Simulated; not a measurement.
# ZnBr2 (model cell, started as rutile), mode at q = (0, 0, -0.5) of 51.0i cm⁻¹, pattern of space group no. 96: energy from the parent against largest atomic shift, fitted and tested on a withheld row

System: ZnBr2 (model cell, started as rutile), mode at q = (0, 0, -0.5) of 51.0i cm⁻¹, pattern of space group no. 96, 4 Zn and 8 Br in the cell. Cell as run: a = 6.378, b = 6.378, c = 7.419 Å, angles 90.0, 90.0, 90.0°, 12 atoms. From the study “ZnBr2 (model cell, started as rutile): following an unstable mode”.

Method: DFT PBEsol, scalar-relativistic, plane waves, PAW. Settings shared by all rows: cutoff 420 eV. Each path keeps the symmetry of its pattern, so a lower phase may lie along a pattern not tried. The volume moved by more than a tenth on the k mesh of the start, so the energy gain is rough. The starting cell was built on a prototype and not taken from a measurement, so the phase need not exist.

Computed values, one withheld:

```
largest atomic shift (Å)  energy from the parent (meV/atom)
                       0                              0.000
                    0.04                             -0.184
                    0.08                                  ?
                    0.14                             -1.703
                    0.22                             -1.949
                    0.32                              5.319
```

**Question.** Choose a law, fit it, and give the withheld energy from the parent (largest atomic shift = 0.08 Å).

**Law.** Measured from the parent, where it is zero, the energy is expanded in even powers of the amplitude, as for a mode whose two signs are alike. In symbols, E = c2 u² + c4 u⁴ + c6 u⁶, with energy from the parent in meV/atom.

**Fit.** Least squares on 4 rows gives c2 = -117.593, c4 = 1545.6 and c6 = 1074.51.

```
largest atomic shift (Å)  computed      fit  computed − fit
                    0.04    -0.184  -0.1842          0.0002
                    0.14    -1.703  -1.7030          0.0000
                    0.22    -1.949  -1.9490          0.0000
                    0.32     5.319   5.3190          0.0000
```

The quadratic term is negative, so the parent is unstable along this mode; the fit's minimum lies at u = 0.191 Å, 2.18 meV/atom down.

**Prediction.** At largest atomic shift = 0.08 Å the law predicts -0.6890 meV/atom. The computed value is -0.689 meV/atom, within one unit of its last digit of the prediction. The row lies between fitted rows, so this is an interpolation.

Wall times in the study that this comes from, which may hold more runs than are used here (PBEsol, ZnBr2, cutoff 420 eV), all on 8 threads of Intel Xeon 6975P-C (Granite Rapids), shared host:

| run | atoms | k-mesh | q-mesh | runs | wall time |
| --- | --- | --- | --- | --- | --- |
| SCF | 6 | 4×4×4 | – | 1 | 1.8 s |
| cell relaxation | 6 | 4×4×6 | – | 2 | 4.1 to 8.4 s each |
| DFPT phonons and Raman tensors | 6 | 4×4×6 | 1×1×2 | 1 | 3.2 min |
| SCF | 12 | 4×4×4 | – | 14 | 4 to 4.8 s each |
| cell relaxation | 12 | 4×4×4 | – | 1 | 48 s |

[Logs are printed without paths, hosts, clocks, repeated set-up lines and the standing remarks that a program may print on its own settings, such as how far it seeks lower states.]

[Hosts, paths, dates, database ids (printed as entryN), source tags and the programs' standing remarks are cut or masked in the printed files.]
